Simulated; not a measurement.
**Ta(110): modes of surface species**

Aim: bond lengths and vibrational modes of species bound on Ta(110).

Main program and level: unnamed code; DFT PBE, scalar-relativistic, plane waves, PAW; PAW set soft_1.

## 1. The bulk crystal behind the slab

The structure is cubic, space group Im-3m (No. 229). The conventional cell has a = 3.310 Å, b = 3.310 Å, c = 3.310 Å, α = 90.00°, β = 90.00°, γ = 90.00°. Nearest to Ta lie 8 Ta at 2.87 Å.

## 2. Relaxation of the host

The host crystal is relaxed at the same level, and its volume sets the scale of the cells that follow.

The input, input.yaml:

```yaml
crystal:
  lattice:
    - [-1.655, 1.655, 1.655]
    - [1.655, -1.655, 1.655]
    - [1.655, 1.655, -1.655]
  atoms:
    - { symbol: Ta, position: [0.0, 0.0, 0.0] }
kpoints:
  mp_grid: { grid: [22, 22, 22] }
hamiltonian:
  xc: pbe
  pseudopotentials: { kind: paw, paw: { folder: soft_1 } }
scf:
  occupations: { method: methfessel_paxton, width: 0.15 }
output:
  forces: true
  stress: true
  eigenvalues: true
relax:
  adjacent_minimum: "off"
  f_tol: 0.002
  max_steps: 60
  cell: { stress_tol: 0.02 }
```

Started as:

```
> dft run input.yaml --threads 8 --pin off --max-ram 20480MiB --backend cpu --events-out ev --progress --plain --runs-dir out
```

Numbers of over 12 decimals in the logs are rounded to 6 here.

Log:

```text
The last accepted step is kept in <dir> (removed where the run ends without a failure and the disk answers)
Engine: dft, aarch64-unknown-linux-gnu
Pseudopotentials: kind: paw
Pseudopotential: Ta, paw, valence charge 13, recommended cutoff 420 eV (normal), soft_1/Ta.paw
Functional definition: PBE
  parameter kappa = 0.804
  parameter beta = 0.066725
  exchange = pbe_x(kappa = kappa, mu = beta*pi^2/3)
[...]
--- Relaxed structure (4 steps of the walk, 3 accepted, 1 SCFs on fresh bases) ---
  F+E_penalty+E_count = -9933.23207477 eV   max|allowed force component| = 0.000e0 eV/Å   (the final SCF, on the basis selected at the relaxed cell)
  cell:  # Å, volume = 18.2960 Å³
    - [-1.659963, 1.659963, 1.659963]
    - [1.659963, -1.659963, 1.659963]
    - [1.659963, 1.659963, -1.659963]
  atoms:
    - { symbol: Ta, position: [0.0, 0.0, 0.0] }
[key lines of the parts left out:]
SCF converged after 4 iterations
Free energy (F): -9933.232075 eV
Fermi energy:    18.164296 eV
P = ⅓ Tr σ = -0.0002 GPa (-0.002 kbar)
```

Run time: 4.4 s. Hardware: 8 threads of Arm Neoverse N1, shared host; peak memory 0.37 GiB; 29 s of CPU time.

Relaxation path:

| step | energy less that of the first step (eV) | largest force component (eV/Å) | pressure (GPa) | volume (Å³) |
| --- | --- | --- | --- | --- |
| 1 | 0.0000 | 0.0000 | 1.76 | 18.13 |
| 2 | 0.0064 | 0.0000 | -4.71 | 18.77 |
| 3 | -0.0009 | 0.0000 | -0.06 | 18.30 |
| 4 | -0.0009 | 0.0000 | 0.00 | 18.30 |
| 5* | -0.0009 | 0.0000 | 0.00 | 18.30 |

Relaxation steps marked * repeat the geometry before them on a plane-wave basis chosen anew for their cell, so energy and pressure can jump there. Relaxation step 2 was tried and not accepted.

| conventional cell, symmetrised | before | after | change |
| --- | --- | --- | --- |
| a (Å) | 3.310 | 3.320 | +0.3 % |
| b (Å) | 3.310 | 3.320 | +0.3 % |
| c (Å) | 3.310 | 3.320 | +0.3 % |
| volume (Å³/atom) | 18.13 | 18.30 | +0.9 % |

Final coordinates:

```xyz
1
Lattice="-1.6600 1.6600 1.6600 1.6600 -1.6600 1.6600 1.6600 1.6600 -1.6600" Properties=species:S:1:pos:R:3 pbc="T T T"
Ta    0.0000    0.0000    0.0000
```

This step gave:

```
pressure          : -2.48e-4 GPa
volume per atom   : 18.30 Å³
gap on the k-mesh : 0 eV
```

The forces vanish by symmetry.

The cell grew by 0.9 % in volume.

## 3. Relaxation in the fixed cell: F at the threefold hollow site, 1 monolayer

The slab carries F at the threefold hollow site, 1 monolayer. Its plane takes the lattice constant of the bulk relaxed at this level. The lowest layers are held, and the other atoms relax. The program lengthens the typed cell of 23.3 Å along the normal to 40.3 Å, as its cut-off of the electrostatics needs, and moves no atom.

System of this step: F at the threefold hollow site, 1 monolayer on Ta(110). The cell holds 5 atoms: 4 Ta and 1 F. Its edges and angles: a = 3.320 Å, b = 2.875 Å, c = 40.253 Å, α = 90.0°, β = 90.0°, γ = 54.7°. It derives from Ta. Vacuum lies along c.

The input, input.yaml:

```yaml
crystal:
  lattice:
    - [3.3199269426, 0.0, 0.0]
    - [1.6599634713, 2.3475393981, 0.0]
    - [0.0, 0.0, 23.2713839689]
  atoms:
    - { symbol: Ta, position: [0.5, 0.0, 0.323251] }
    - { symbol: Ta, position: [0.0, 0.0, 0.424128] }
    - { symbol: Ta, position: [0.5, 0.0, 0.525004] }
    - { symbol: Ta, position: [0.0, 0.0, 0.625881] }
    - { symbol: F, position: [0.375, 0.25, 0.676749] }
  periodic: [true, true, false]
kpoints:
  mp_grid: { grid: [12, 12, 1] }
hamiltonian:
  xc: pbe
  pseudopotentials: { kind: paw, paw: { folder: soft_1 } }
scf:
  occupations: { method: methfessel_paxton, width: 0.15 }
output:
  forces: true
  eigenvalues: true
relax:
  adjacent_minimum: "off"
  f_tol: 0.003
  max_steps: 120
  constraints: [{ sites: [0, 1] }]
```

Log:

```text
Warning: crystal.periodic: the lattice vector that does not repeat stood 0.000° off the slab's normal, 23.271 Å along it as the deck builds it. The run solves the slab on a vector along the normal, 40.253 Å long, with every atom where it was (on the deck's vector they left 15.04 Å outside them, and the widest stretch free of ions among them is 2.35 Å). A fractional position that the run reports is one of the run's ce [...]
[...]
crystal.periodic: the lattice vector that does not repeat stood 0.000° off the slab's normal, 23.271 Å along it as the deck builds it. The run solves the slab on a vector along the normal, 40.253 Å long, with every atom where it was (on the deck's vector they left 15.04 Å outside them, and the widest stretch free of ions among them is 2.35 Å). A fractional position that the run reports is one of the run's cell, which [...]
[...]
Crystal: 5 atoms, lattice volume = 313.716 Å³
Basis set: ecut = 420 eV, 6125 PW (Γ), exchange–correlation on 48×40×540 points (8 copies of the dense FFT grid, shifted against one another)
Bands: 36, of which v1, the nominal top of the filled ones, is band 30 counted from 1 (29 counted from 0)
Symmetry: 2 space group operations
[...]
k-points: 43 of 144 (time reversal used)
[...]
SCF iter   1: F=—  HF=-40543.414042 eV  |F-HF|=—  |Δ(HF+E_count)|=         —  Δρ=3.67e-2  dr2=4.21e1  ethr=3.10e-3  ⟨swp⟩=11.6  Hψ=10876  notcnv=0
[...]
SCF iter  14: F=-40540.362019 eV  HF=-40540.362019 eV  |F-HF|=3.61e-9  |Δ(HF+E_count)|=   2.00e-8  S|Δr|=    0.00e0  Δρ=2.64e-7  dr2=5.10e-10  ethr=1.25e-11  ⟨swp⟩=3.5  Hψ=5316  notcnv=0
SCF 1 converged in 14 iterations: F = -40540.362019 eV  dr2 = 5.10e-10
[...]
relax step   1: F+E_penalty+E_count = -40540.36201921 eV  Δ(F+E_penalty+E_count) = +0.000e0 eV  max|allowed force component| = 3.509e0 eV/Å  Δτ_max = 0.0000 Å  (14 SCF iters, dr2 threshold 2.25e-7 eV, accepted)
[...]
SCF iter   6: F=-40540.701926 eV  HF=-40540.701927 eV  |F-HF|=1.21e-6  |Δ(HF+E_count)|=   1.56e-5  S|Δr|=    0.00e0  Δρ=4.61e-5  dr2=9.55e-6  ethr=1.69e-7  ⟨swp⟩=20.4  Hψ=12012  notcnv=0
SCF 2 converged in 6 iterations: F = -40540.701926 eV  dr2 = 9.55e-6
relax step   2: F+E_penalty+E_count = -40540.70192579 eV  Δ(F+E_penalty+E_count) = -3.399e-1 eV  max|allowed force component| = 7.717e-1 eV/Å  Δτ_max = 0.1944 Å  (6 SCF iters, dr2 threshold 1.00e-4 eV, accepted)
[...]
SCF iter   6: F=-40540.743005 eV  HF=-40540.743004 eV  |F-HF|=6.74e-7  |Δ(HF+E_count)|=   9.81e-6  S|Δr|=    0.00e0  Δρ=2.55e-5  dr2=2.93e-6  ethr=6.31e-8  ⟨swp⟩=19.9  Hψ=11927  notcnv=0
SCF 3 converged in 6 iterations: F = -40540.743005 eV  dr2 = 2.93e-6
relax step   3: F+E_penalty+E_count = -40540.74300512 eV  Δ(F+E_penalty+E_count) = -4.108e-2 eV  max|allowed force component| = 3.365e-1 eV/Å  Δτ_max = 0.1453 Å  (6 SCF iters, dr2 threshold 3.72e-5 eV, accepted)
[...]
relax step   4: F+E_penalty+E_count = -40540.76041662 eV  Δ(F+E_penalty+E_count) = -1.741e-2 eV  max|allowed force component| = 9.009e-2 eV/Å  Δτ_max = 0.0763 Å  (6 SCF iters, dr2 threshold 7.08e-6 eV, accepted)
[...]
relax step   5: F+E_penalty+E_count = -40540.76080476 eV  Δ(F+E_penalty+E_count) = -3.881e-4 eV  max|allowed force component| = 3.601e-3 eV/Å  Δτ_max = 0.0108 Å  (5 SCF iters, dr2 threshold 5.82e-7 eV, accepted)
[...]
relax step   6: F+E_penalty+E_count = -40540.76080481 eV  Δ(F+E_penalty+E_count) = -4.844e-8 eV  max|allowed force component| = 3.617e-3 eV/Å  Δτ_max = 0.0000 Å  (3 SCF iters, accepted)
[...]
relax step   7: F+E_penalty+E_count = -40540.76068765 eV  Δ(F+E_penalty+E_count) = +1.172e-4 eV  max|allowed force component| = 1.082e-2 eV/Å  Δτ_max = 0.0332 Å  (6 SCF iters, rejected (line search))
SCF iter   1: F=—  HF=-40540.761336 eV  |F-HF|=—  |Δ(HF+E_count)|=         —  Δρ=9.04e-4  dr2=1.25e-3  ethr=2.38e-5  ⟨swp⟩=3.1  Hψ=3341  notcnv=0  defer=32
[...]
SCF iter   6: F=-40540.760859 eV  HF=-40540.760859 eV  |F-HF|=1.47e-8  |Δ(HF+E_count)|=   4.97e-8  S|Δr|=    0.00e0  Δρ=8.68e-7  dr2=4.12e-9  ethr=1.53e-11  ⟨swp⟩=16.1  Hψ=12151  notcnv=0
SCF 8 converged in 6 iterations: F = -40540.760859 eV  dr2 = 4.12e-9
relax step   8: F+E_penalty+E_count = -40540.76085911 eV  Δ(F+E_penalty+E_count) = -5.430e-5 eV  max|allowed force component| = 1.939e-3 eV/Å  Δτ_max = 0.0138 Å  (6 SCF iters, accepted)
SCF converged after 6 iterations
[...]
Free energy (F): -40540.760859 eV
[...]
Internal energy: -40540.756898 eV  (E = F + TS)
E sigma→0 (E₀):  -40540.759869 eV
Entropy (-TS):   -0.003961 eV (-0.792 meV/atom)
Fermi energy:    -4.714337 eV
Step filling:    the computed levels leave a gap of 0.0041 eV = 0.0 smearing widths at the electron count; against every level under it full and every level over it empty, smearing changes F+E_penalty+E_count by -1.632 meV and its σ→0 estimate by -0.642 meV
[...]
--- Forces (eV/Å), atoms counted from 1 ---
  atom   1  Ta    -0.00000000    -0.01635618     0.39628736
  atom   2  Ta     0.00000000     0.01670616    -0.39665975
  atom   3  Ta    -0.00000000     0.00098392     0.00017153
  atom   4  Ta     0.00000000    -0.00120458     0.00193898
  atom   5  F     -0.00000000    -0.00017135    -0.00173062
  max |Σ_I F_I| component: 4.20e-5 eV/Å
--- Band table (eV; the first three rows and the last of 43) ---
  k-point 0: bands = [... 26 lower, -5.0939, -5.0639, -4.6829, -4.2851, -4.1271, -3.9644, -3.6885, -2.4988, ... 2 higher]
  k-point 1: bands = [... 26 lower, -5.0657, -4.8422, -4.6319, -4.3646, -4.1491, -4.0174, -3.7982, -2.7549, ... 2 higher]
  k-point 2: bands = [... 26 lower, -5.1176, -4.7909, -4.4977, -4.4566, -4.2911, -3.8297, -3.7337, -3.2891, ... 2 higher]
  k-point 42: bands = [... 26 lower, -5.9123, -5.5454, -5.4807, -4.7177, -4.4126, -3.9957, -2.7787, -2.1138, ... 2 higher]
--- Relaxed structure (8 steps of the walk, 7 accepted, 0 SCFs on fresh bases) ---
  F+E_penalty+E_count = -40540.76085911 eV   max|allowed force component| = 1.939e-3 eV/Å
  cell:  # Å, volume = 313.7164 Å³
    - [3.3199269426, 0.0, 0.0]
    - [1.6599634713, 2.3475393981, 0.0]
    - [0.0, 0.0, 40.252775]
  atoms:
    - { symbol: Ta, position: [0.5, 0.0, 0.186881] }
    - { symbol: Ta, position: [0.0, 0.0, 0.245202] }
    - { symbol: Ta, position: [0.496900, 0.0062008, 0.302765] }
    - { symbol: Ta, position: [0.00523289, -0.010466, 0.359926] }
    - { symbol: F, position: [0.353905, 0.292190, 0.395469] }
```

The job ended after 98 s (8 threads; peak memory 1 GiB).

This run has no spin polarisation although its electron count is odd.

Step by step:

| step | energy less that of the first step (eV) | largest force component (eV/Å) |
| --- | --- | --- |
| 1 | 0.0000 | 3.5090 |
| 2 | -0.3399 | 0.7717 |
| 3 | -0.3810 | 0.3365 |
| 4 | -0.3984 | 0.0901 |
| 5 | -0.3988 | 0.0036 |
| 6 | -0.3988 | 0.0036 |
| 7 | -0.3987 | 0.0108 |
| 8 | -0.3988 | 0.0019 |

Relaxation step 7 was tried and not accepted.

The run keeps the 2 symmetry operations that it works with, so distortions that break them were not tested.

The atoms that moved most (Å):

| atom | dx | dy | dz | length |
| --- | --- | --- | --- | --- |
| F5 | 0.000 | 0.099 | 0.170 | 0.197 |
| Ta4 | 0.000 | -0.025 | -0.077 | 0.081 |
| Ta3 | 0.000 | 0.015 | -0.030 | 0.034 |

Final coordinates:

```xyz
5
Lattice="3.3199 0.0000 0.0000 1.6600 2.3475 0.0000 0.0000 0.0000 40.2528" Properties=species:S:1:pos:R:3
Ta    1.6600    0.0000    7.5225
Ta    0.0000    0.0000    9.8700
Ta    1.6600    0.0146   12.1871
Ta    0.0000   -0.0246   14.4880
F     1.6600    0.6859   15.9187
```

The largest force component left on a free atom is 1.9 meV/Å.

## 4. Modes of the chosen sites: F at the threefold hollow site, 1 monolayer

Only 2 sites are displaced (1 Ta and 1 F), with their periodic images, and all others stay at rest. This gives the modes that are localised on these sites for less work than the whole matrix.

input.yaml, the sections that differ from step 3:

```yaml
crystal:
  lattice:
    - [3.3199269426, 0.0, 0.0]
    - [1.6599634713, 2.3475393981, 0.0]
    - [0.0, 0.0, 40.2527753805]
  atoms:
    - { symbol: Ta, position: [0.5, 0.0, 0.1868814776] }
    - { symbol: Ta, position: [0.0, 0.0, 0.2452016152] }
    - { symbol: Ta, position: [0.4968995982, 0.0062008036, 0.3027651137] }
    - { symbol: Ta, position: [0.0052328913, -0.0104657826, 0.359925646] }
    - { symbol: F, position: [0.3539050155, 0.2921899691, 0.3954687122] }
  periodic: [true, true, false]
output:
  eigenvalues: true
phonons:
  method: fd
  supercell: [1, 1, 1]
  displaced_sites: [3, 4]
  rigid_motions: translations
# kpoints, hamiltonian, scf: as in step 3
# relax: removed
```

Log:

```text
[...]
Crystal: 5 atoms, lattice volume = 313.716 Å³
Basis set: ecut = 420 eV, 6125 PW (Γ), exchange–correlation on 48×40×540 points (8 copies of the dense FFT grid, shifted against one another)
Bands: 36, of which v1, the nominal top of the filled ones, is band 30 counted from 1 (29 counted from 0)
Symmetry: 2 space group operations
k-points: 43 of 144 (time reversal used)
[...]
SCF iter   1: F=—  HF=-40543.639977 eV  |F-HF|=—  |Δ(HF+E_count)|=         —  Δρ=3.75e-2  dr2=4.48e1  ethr=3.10e-3  ⟨swp⟩=11.7  Hψ=10913  notcnv=0
[...]
SCF iter  14: F=-40540.760859 eV  HF=-40540.760859 eV  |F-HF|=1.60e-10  |Δ(HF+E_count)|=  4.15e-10  S|Δr|=    0.00e0  Δρ=3.76e-8  dr2=1.02e-11  ethr=1.00e-12  ⟨swp⟩=22.0  Hψ=10558  notcnv=0
SCF 1 converged in 14 iterations: F = -40540.760859 eV  dr2 = 1.02e-11
[...]
SCF iter   7: F=-40540.760837 eV  HF=-40540.760837 eV  |F-HF|=0.00e0  |Δ(HF+E_count)|=  8.80e-10  S|Δr|=    0.00e0  Δρ=2.76e-8  dr2=3.84e-12  ethr=1.00e-12  ⟨swp⟩=10.6  Hψ=12329  notcnv=0
SCF 2 converged in 7 iterations: F = -40540.760837 eV  dr2 = 3.84e-12
[...]
SCF iter   5: F=-40540.760843 eV  HF=-40540.760843 eV  |F-HF|=3.64e-11  |Δ(HF+E_count)|=  1.02e-10  S|Δr|=    0.00e0  Δρ=2.33e-8  dr2=1.25e-12  ethr=1.00e-12  ⟨swp⟩=10.7  Hψ=12478  notcnv=0
SCF 3 converged in 5 iterations: F = -40540.760843 eV  dr2 = 1.25e-12
Symmetry: 1 space group operations
k-points: 74 of 144 (time reversal used)
[...]
SCF iter   8: F=-40540.760829 eV  HF=-40540.760829 eV  |F-HF|=2.04e-10  |Δ(HF+E_count)|=   2.18e-9  S|Δr|=    0.00e0  Δρ=2.79e-8  dr2=5.34e-12  ethr=1.00e-12  ⟨swp⟩=11.2  Hψ=19221  notcnv=0
SCF 4 converged in 8 iterations: F = -40540.760829 eV  dr2 = 5.34e-12
[...]
SCF iter   5: F=-40540.760822 eV  HF=-40540.760822 eV  |F-HF|=5.82e-11  |Δ(HF+E_count)|=  1.38e-10  S|Δr|=    0.00e0  Δρ=1.26e-8  dr2=9.12e-13  ethr=1.00e-12  ⟨swp⟩=8.0  Hψ=16059  notcnv=0
SCF 5 converged in 5 iterations: F = -40540.760822 eV  dr2 = 9.12e-13
[...]
SCF iter   7: F=-40540.760845 eV  HF=-40540.760845 eV  |F-HF|=7.28e-12  |Δ(HF+E_count)|=  1.60e-10  S|Δr|=    0.00e0  Δρ=1.30e-8  dr2=5.27e-13  ethr=1.00e-12  ⟨swp⟩=11.2  Hψ=10775  notcnv=0
SCF 6 converged in 7 iterations: F = -40540.760845 eV  dr2 = 5.27e-13
[...]
SCF iter   5: F=-40540.760846 eV  HF=-40540.760846 eV  |F-HF|=0.00e0  |Δ(HF+E_count)|=  1.09e-10  S|Δr|=    0.00e0  Δρ=2.97e-8  dr2=1.27e-12  ethr=1.00e-12  ⟨swp⟩=10.0  Hψ=11481  notcnv=0
SCF 7 converged in 5 iterations: F = -40540.760846 eV  dr2 = 1.27e-12
[...]
SCF iter   8: F=-40540.760835 eV  HF=-40540.760835 eV  |F-HF|=5.09e-11  |Δ(HF+E_count)|=  6.04e-10  S|Δr|=    0.00e0  Δρ=1.99e-8  dr2=3.00e-12  ethr=1.00e-12  ⟨swp⟩=10.9  Hψ=18810  notcnv=0
SCF 8 converged in 8 iterations: F = -40540.760835 eV  dr2 = 3.00e-12
[...]
SCF iter   5: F=-40540.760841 eV  HF=-40540.760841 eV  |F-HF|=2.18e-11  |Δ(HF+E_count)|=  1.46e-11  S|Δr|=    0.00e0  Δρ=1.86e-8  dr2=5.22e-13  ethr=1.00e-12  ⟨swp⟩=9.8  Hψ=20016  notcnv=0
SCF 9 converged in 5 iterations: F = -40540.760841 eV  dr2 = 5.22e-13
SCF converged after 14 iterations
[...]
Free energy (F): -40540.760859 eV
[...]
Internal energy: -40540.756898 eV  (E = F + TS)
E sigma→0 (E₀):  -40540.759869 eV
Entropy (-TS):   -0.003961 eV (-0.792 meV/atom)
Fermi energy:    -4.714350 eV
[...]
--- Forces (eV/Å), atoms counted from 1 ---
  atom   1  Ta     0.00000000    -0.01635606     0.39629179
  atom   2  Ta    -0.00000000     0.01670556    -0.39666726
  atom   3  Ta    -0.00000000     0.00099081     0.00013688
  atom   4  Ta     0.00000000    -0.00118557     0.00196895
  atom   5  F     -0.00000000    -0.00015487    -0.00173188
  max |Σ_I F_I| component: 1.51e-6 eV/Å
--- Band table (eV; the first three rows and the last of 43) ---
  k-point 0: bands = [... 26 lower, -5.0940, -5.0639, -4.6829, -4.2851, -4.1272, -3.9644, -3.6885, -2.4989, ... 2 higher]
  k-point 1: bands = [... 26 lower, -5.0657, -4.8422, -4.6319, -4.3646, -4.1491, -4.0174, -3.7982, -2.7550, ... 2 higher]
  k-point 2: bands = [... 26 lower, -5.1176, -4.7909, -4.4977, -4.4566, -4.2911, -3.8297, -3.7338, -3.2891, ... 2 higher]
  k-point 42: bands = [... 26 lower, -5.9123, -5.5454, -5.4808, -4.7177, -4.4126, -3.9957, -2.7787, -2.1138, ... 2 higher]
--- Phonons: 8 displaced members + reference (amplitude 0.0025 Å, Σ member SCF iterations 50) ---
  symmetry images taken by strict's conditions (phonons.symmetry_images: auto; settled by no image being taken that strict refuses)
  force constants formed among 2 of 5 sites (Ta 3, F 4); the other 3 at rest. The modes move the named sites alone.
  the frequencies, the zero-point energy and the sums are of the block with the acoustic sum rule laid on its rows. Row sums over every site: 2.2e-4 eV/Å² at the most
  transpose residual: 1.6e-4 eV/Å²
  largest component of a force at the reference: 2.0e-3 eV/Å on a named site, 4.0e-1 eV/Å on a site at rest
  frequencies among the named sites at Γ of the cell (cm⁻¹): 52.42 63.10 89.17 157.37 250.62 442.99
  unstable modes among the named sites: 0
  frequencies as built, with no sum rule (cm⁻¹): 52.42 63.10 89.17 157.37 250.62 442.99
  zero-point energy: 0.065443 eV/cell   skipped modes (ω ≤ 0): 0
  not written: the harmonic force-constant file, the file of eigenvectors (these modes' are written with the force constants), the density of states and the dispersion, which are of every site
```

Run time: 2.2 min. Hardware: 8 threads; peak memory 1.3 GiB.

The other atoms of the cell are at rest; shares are of the kinetic energy, a minus sign marks an imaginary mode, and where like sites share a mode the one named is one choice of several. Modes of the displaced sites:

| mode | frequency (cm⁻¹) | share of Ta (%) | share of F (%) | site with the largest share | its share (%) |
| --- | --- | --- | --- | --- | --- |
| 1 | 52.4 | 90 | 10 | Ta4 | 90 |
| 2 | 63.1 | 93 | 7 | Ta4 | 93 |
| 3 | 89.2 | 90 | 10 | Ta4 | 90 |
| 4 | 157.4 | 7 | 93 | F5 | 93 |
| 5 | 250.6 | 9 | 91 | F5 | 91 |
| 6 | 443.0 | 10 | 90 | F5 | 90 |

The highest mode of the block lies at 443.0 cm⁻¹; the acoustic sum rule moved it by 0.0 cm⁻¹.

[end of part 1 of 2]

[Logs are printed without paths, hosts, clocks, repeated set-up lines and the standing remarks that a program may print on its own settings, such as how far it seeks lower states.]

[Hosts, paths, dates, database ids (printed as entryN), source tags and the programs' standing remarks are cut or masked in the printed files.]
